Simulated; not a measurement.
## H2, between Pt (111) faces with pyramids: conductance at 300 K against displacement, fitted and tested on a withheld row

System: H2, between Pt (111) faces with pyramids, 62 Pt and 2 H in the cell. Cell as run: a = 8.422, b = 8.422, c = 24.498 Å, angles 90.0, 90.0, 60.0°, 64 atoms. From the study “A breaking trace: H2, between Pt (111) faces with pyramids”.

Method: DFT PBE, plane waves, PAW; transmission of a junction between electrodes. Settings shared by all rows: molecule H2, cutoff 420 eV, 4×4×1 k-mesh, Fermi-Dirac occupations, smearing width 0.1 eV, electrode Pt (111) 3x3 face with a four-atom pyramid, PAW set soft 2. The program's warnings: xc potential rough in thin density. Only 10 atoms are free, and every relaxation keeps 12 symmetry operations or more, which bars some slips and sideways moves. On the relaxations' thin mesh such forces are good to some tenths of a nN. Each step is relaxed from the one before without thermal motion; a real trace also samples thermal rearrangements. The free region is short: held atoms still bear up to 1.1 eV/Å after a relaxation. Spin-orbit coupling is left out, which matters for the bands of heavy atoms. A junction with open d shells ran without spin, and none was tried there; atoms at the junction may want a moment.

Computed values, one withheld (times on 1 × NVIDIA GB200 with 16 threads of Arm Neoverse V2, shared host):

```csv
displacement (Å),conductance at 300 K (G₀),time
0,1.022,1.7 min
0.3,?,1.8 min
0.6,0.2157,2 min
0.9,0.1018,1.8 min
1.3,0.03916,1.9 min
1.8,0.01159,1.9 min
```

Q: Choose a law, fit it, and give the withheld conductance at 300 K (displacement = 0.3 Å).

**Law.** In the tunnelling regime the conductance decays exponentially with distance, G = G₁ exp(−β d), a straight line of ln G. In symbols, ln G = c0 + c1 d, with conductance at 300 K in G₀.

**Fit.** Least squares on 5 rows: the means are 0.92 for d and -2.2989 for ln G; the sums about the means are Sxx = 1.868 and Sxy = -4.63744. So c1 = Sxy/Sxx = -2.48257 and c0 = -2.2989 − c1 × 0.92 = -0.014936.

```csv
displacement (Å),ln G,computed,fit,computed − fit
0,0.0218,1.022,0.9852,0.037
0.6,-1.5339,0.2157,0.2221,-0.0064
0.9,-2.2847,0.1018,0.1055,-0.0037
1.3,-3.2401,0.03916,0.03907,8.5e-5
1.8,-4.4576,0.01159,0.01129,3.0e-4
```

The slope gives β = 2.48 Å⁻¹, a factor of 10 for each 0.928 Å.

**Prediction.** At displacement = 0.3 Å, the fit gives ln G = -0.7597, so the law predicts 0.4678 G₀. The computed value is 0.4279 G₀, 0.04 below the prediction (8.5 % of it). The row lies between fitted rows, so this is an interpolation.

[Logs are printed without paths, hosts, clocks, repeated set-up lines and the standing remarks that a program may print on its own settings, such as how far it seeks lower states.]

[Hosts, paths, dates, database ids (printed as entryN), source tags and the programs' standing remarks are cut or masked in the printed files.]
